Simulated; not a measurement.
# Quasiparticle gap of P (honeycomb bilayer), part 2 of 2

How far does one-shot GW move the PBE gap of P (honeycomb bilayer)?

PBE, then G0W0 on it, plane waves, PAW. Known limits of the many-body steps: not at the basis limit; coarse mesh for a sheet.

So far. Step 3 (Bands along the symmetry lines): The gap is indirect, with the least direct gap 0.78 eV higher.

## 4. G0W0 on the 6×6×1 mesh

G0W0 replaces the xc potential by the self-energy, built once from these orbitals. Only a window of levels is corrected, while the sums run over the empty bands that the input names. This step takes PAW set soft_1 files.

This step: G0W0 on PBE, plane waves, PAW; PAW set soft_1.

The input, input.yaml:

```yaml
crystal:
  lattice:
    - [3.2551426215, 0.0, 0.0]
    - [-1.6275713108, 2.8190362032, 0.0]
    - [0.0, 0.0, 34.4]
  atoms:
    - { symbol: P, position: [0.3333333333, 0.6666666667, 0.4546438761] }
    - { symbol: P, position: [0.6666666667, 0.3333333333, 0.4184564772] }
    - { symbol: P, position: [0.3333333333, 0.6666666667, 0.5815435228] }
    - { symbol: P, position: [0.6666666667, 0.3333333333, 0.5453561239] }
  periodic: [true, true, false]
kpoints:
  mp_grid: { grid: [6, 6, 1] }
hamiltonian:
  xc: pbe
  pseudopotentials: { kind: paw, paw: { folder: soft_1 } }
scf:
  occupations: { method: fixed }
  convergence: { dr2_threshold: 1.0e-10 }
gw:
  n_empty_bands: 512
  ecut_chi: 80.0
  qp_bands: [v2, c2]
  qp_kpoints: band_edges
  screening: { model: contour_deformation }
```

Command:

```sh
$ dft run input.yaml --threads 3 --pin off --max-ram 92160MiB --backend cuda --events-out ev --progress --plain --runs-dir out --devices 1 --max-vram 13GiB
```

Numbers of over 12 decimals in the logs are rounded to 6 here.

What it wrote:

```text
GPUs: using 1 of 1 available (devices: 1).
[...]
GPU FFT provider: cuFFT
GPU libraries: cuBLAS 13.8.2, cuFFT 12.4.0, cuSOLVER 12.3.4
Crystal: 4 atoms, lattice volume = 315.667 Å³
Basis set: ecut = 420 eV, 6283 PW (Γ)
Bands: 14, of which v1, the nominal top of the filled ones, is band 10 counted from 1 (9 counted from 0)
Symmetry: 12 space group operations
[...]
k-points: 7 of 36
[...]
GPU buffer pool allocated for 138240 grid points (all kernels)
[...]
SCF iter   1: F=—  HF=-3022.732448 eV  |F-HF|=—  |Δ(HF+E_count)|=         —  Δρ=1.92e-2  dr2=8.72e-1  ethr=3.10e-3  ⟨swp⟩=8.0  Hψ=787  notcnv=0  defer=12
[...]
SCF iter  10: F=-3022.526037 eV  HF=-3022.526037 eV  |F-HF|=1.05e-11  |Δ(HF+E_count)|=  1.76e-10  Δρ=1.30e-7  dr2=5.15e-11  ethr=1.00e-12  ⟨swp⟩=13.1  Hψ=1038  notcnv=0
SCF 1 converged in 10 iterations: F = -3022.526037 eV  dr2 = 5.15e-11
[...]
NSCF: frozen V_eff on 7 k-points
the band table was solved once the SCF had ended and its energy, with any forces and stress, was formed, with the checks that follow a solve (946 applications of the Hamiltonian). They found nothing against the state; the energy, forces and stress were not computed again (output.eigenvalues in the input reference)
[...]
G₀W₀ screening: q 1/7
[... further progress lines ...]
SCF converged after 10 iterations
Free energy (F): -3022.526037 eV
[...]
Internal energy: -3022.526037 eV  (E = F + TS)
E sigma→0 (E₀):  -3022.526037 eV
Fermi energy:    -5.487241 eV
[...]
--- Band table (eV; the first three rows and the last of 7) ---
  k-point 0: bands = [... 6 lower, -6.2619, -6.2070, -6.2070, -5.5834, -2.2233, -2.2233, -2.2068, -2.1990]
  k-point 1: bands = [... 6 lower, -7.0750, -7.0623, -7.0100, -5.4872, -3.2509, -3.1274, -1.3064, -1.1803]
  k-point 2: bands = [... 6 lower, -8.0957, -8.0238, -6.6444, -6.4062, -4.4632, -3.8928, -2.2332, -1.7272]
  k-point 6: bands = [... 6 lower, -8.3185, -8.3185, -7.6415, -7.6415, -4.5597, -3.6560, -1.2950, -1.2950]
--- G₀W₀: contour deformation, 7 samples at zero and on the imaginary axis and 2 off it, 36 q-points, 512 empty bands' worth ---
  eigenvalues of the whole cell's RPA ε∞ on this k-mesh (on a slab, of 1 + 4πα/V) = 1.2127, 4.2974, 4.2974; static W/v taken at q = 0 is 0.418426
  gw.qp_kpoints: band_edges: 6 of 7 stored k-points solved, in 1 pass; an edge of the gap read off the rows below is read off those points alone
    valence top: of the k-points left out ik 5 came nearest to being solved in a further pass, in band 10 (counted from 1, as in the quasiparticle table): it holds the edge there only if its correction is more favourable than any solved in that band by at least 1.347 eV; those differ by 0.074 eV
    conduction bottom: of the k-points left out ik 5 came nearest to being solved in a further pass, in band 11 (counted from 1, as in the quasiparticle table): it holds the edge there only if its correction is more favourable than any solved in that band by at least 1.225 eV; those differ by 0.265 eV
    ik  band        ε_KS         Σx   Σc(E_QP)       V_xc       Z   E_QP_lin       E_QP  E_QP is
     0     9     -6.2070   -16.7609     1.2214   -15.1666  0.7456    -6.5823    -6.5800  root
     0    10     -5.5834   -14.4918     1.3149   -12.6207  0.7350    -6.1467    -6.1395  root
     0    11     -2.2233    -8.7517    -4.4607   -13.8358  0.7266    -1.5913    -1.5999  root
     0    12     -2.2233    -8.7517    -4.4607   -13.8358  0.7266    -1.5913    -1.5999  root
     1     9     -7.0100   -16.6384     1.4571   -14.7773  0.7381    -7.4168    -7.4140  root
     1    10     -5.4872   -14.9309     1.2578   -13.1446  0.7352    -6.0213    -6.0156  root
     1    11     -3.2509    -8.8181    -4.0415   -13.4158  0.7422    -2.6883    -2.6946  root
     1    12     -3.1274    -8.6038    -4.0968   -13.2610  0.7399    -2.5610    -2.5669  root
     2     9     -6.6444   -15.4477     1.7465   -13.1458  0.7193    -7.2080    -7.1997  root
     2    10     -6.4062   -15.4127     1.3940   -13.5370  0.7240    -6.8924    -6.8878  root
     2    11     -4.4632    -8.2910    -3.6072   -12.3413  0.7561    -4.0167    -4.0201  root
     2    12     -3.8928    -8.2930    -3.7708   -12.5342  0.7511    -3.4178    -3.4224  root
     3     9     -7.9411   -14.9877     1.9959   -12.4539  0.7061    -8.4871    -8.4790  root
     3    10     -7.3283   -15.5387     1.8418   -13.1775  0.7102    -7.8556    -7.8476  root
     3    11     -4.2834    -7.9638    -3.7717   -12.1925  0.7572    -3.8226    -3.8265  root
     3    12     -4.1359    -7.9348    -3.8891   -12.3112  0.7562    -3.6440    -3.6486  root
     4     9     -6.6295   -14.9362     1.7361   -12.6211  0.7197    -7.2196    -7.2085  root
     4    10     -5.7786   -15.6201     1.3366   -13.7854  0.7310    -6.2822    -6.2767  root
     4    11     -2.7148    -8.7484    -3.9317   -13.1622  0.7390    -2.2275    -2.2328  root
     4    12     -2.3797    -8.0549    -4.0130   -12.5363  0.7345    -1.9078    -1.9113  root
     6     9     -7.6415   -16.3251     2.1027   -13.7161  0.7006    -8.1507    -8.1477  root
     6    10     -7.6415   -16.3251     2.1027   -13.7161  0.7006    -8.1507    -8.1477  root
     6    11     -4.5597    -7.1139    -3.3942   -10.8660  0.7552    -4.1997    -4.2018  root
     6    12     -3.6560    -7.3741    -3.7838   -11.6026  0.7422    -3.2063    -3.2113  root
```

It took 20 s on 1 × NVIDIA H100 80GB HBM3 (shared by 6 runs) with 3 threads of AMD EPYC 7R13 (Zen 3), shared host; peak memory 1.8 GiB; 28 s of CPU time.

Numbers from this step:

```
bands summed                                 : 522
plane waves in the screening matrix          : 537
q-points in the mesh                         : 36
G0W0 gap on the mesh                         : 1.814 eV
k of the valence top                         : 0, 0.1667, 0
k of the conduction bottom                   : 0.3333, 0.3333, 0
starting gap on the mesh                     : 0.9275 eV
Z at the valence top                         : 0.7352
Z at the conduction bottom                   : 0.7552
least direct G0W0 gap on the computed points : 2.868 eV
```

The gap on the mesh goes from 0.93 eV to 1.81 eV, a correction of +0.89 eV. Between the two edge states, bare exchange in place of the xc potential would open the gap by 5.54 eV, and correlation takes back 4.65 eV.

Limits: finite bands, cutoff and mesh; coarse mesh for a sheet. v1 is the top filled band, c1 the lowest empty one. The levels before and after the correction (eV, zero at the valence-band top of each column):

|  | conduction bottom | valence top |
| --- | --- | --- |
| Kohn-Sham | 0.93 | 0.00 |
| G0W0 | 1.81 | 0.00 |

|  | level | occupation | energy (eV) |
| --- | --- | --- | --- |
| Kohn-Sham | (0 0.167 0) v2 | 2 | -1.523 |
| Kohn-Sham | (0 0.167 0) v1 | 2 | 0.000 |
| Kohn-Sham | (0 0.167 0) c1 | 0 | 2.236 |
| Kohn-Sham | (0 0.167 0) c2 | 0 | 2.360 |
| Kohn-Sham | (0.333 0.333 0) v2-v1 | 2 | -2.154 |
| Kohn-Sham | (0.333 0.333 0) c1 | 0 | 0.928 |
| Kohn-Sham | (0.333 0.333 0) c2 | 0 | 1.831 |
| G0W0 | (0 0.167 0) v2 | 2 | -1.398 |
| G0W0 | (0 0.167 0) v1 | 2 | 0.000 |
| G0W0 | (0 0.167 0) c1 | 0 | 3.321 |
| G0W0 | (0 0.167 0) c2 | 0 | 3.449 |
| G0W0 | (0.333 0.333 0) v2-v1 | 2 | -2.132 |
| G0W0 | (0.333 0.333 0) c1 | 0 | 1.814 |
| G0W0 | (0.333 0.333 0) c2 | 0 | 2.804 |

How the two edges are built up, in eV (the quasiparticle level is the starting level plus Σx plus Σc less Vxc):

| run | edge | start | Σx | Σc | Vxc | Z | QP |
| --- | --- | --- | --- | --- | --- | --- | --- |
| G0W0 | valence top | -5.49 | -14.93 | 1.26 | -13.14 | 0.74 | -6.02 |
| G0W0 | conduction bottom | -4.56 | -7.11 | -3.39 | -10.87 | 0.76 | -4.20 |

The mesh misses an edge: the PBE gap is 0.93 eV on it and 0.92 eV over path and its own mesh together. Taking the shift of +0.89 eV as rigid gives 1.80 eV for the zone.

## 5. What came out

| Property | Result |
| --- | --- |
| PBE gap | 0.92 eV, indirect |
| G0W0 gap on the mesh | 1.81 eV, from k = (0.000, 0.167, 0.000) to k = (0.333, 0.333, 0.000) |
| G0W0 gap over the zone (rigid shift) | 1.80 eV |
| GW settings | 6×6×1 mesh, 512 empty bands, screening to 80 eV, PAW set soft_1 files |
| known limits | not at the basis limit; coarse mesh for a sheet |

In words: G0W0 changes the gap by +0.89 eV, from 0.93 eV to 1.81 eV on the mesh: the valence edge shifts by −0.53 eV and the conduction edge by +0.36 eV on the run's own scale; in a sheet such absolute shifts are far from their band limit. Z is 0.74 and 0.76 at the edges, as usual for well-defined quasiparticles. The GW step took 20 s, about 2.0 times the 9.9 s of the PBE step. The run is at finite bands, cutoff and mesh; with a second rung (219 bands and 44 eV gave 1.68 eV, 522 bands and 80 eV 1.81 eV), a line in one over the bands estimates the limit at 1.91 eV on this mesh. The mesh in the plane is coarse for a sheet; gap and any exciton binding can still move on denser ones.

[Paths, hosts, dates, memory and timing lines, banners, echoed tables and standing remarks are left out of the program output.]

[Logs are printed without paths, hosts, clocks, repeated set-up lines and the standing remarks that a program may print on its own settings, such as how far it seeks lower states.]

[Runs of the session that timed out or met a known fault of the program may be left out.]

[Cells called generated may have been cut or substituted from an entry of the Crystallography Open Database or the Materials Project.]

[Hosts, paths, dates, database ids (printed as entryN), source tags and the programs' standing remarks are cut or masked in the printed files.]
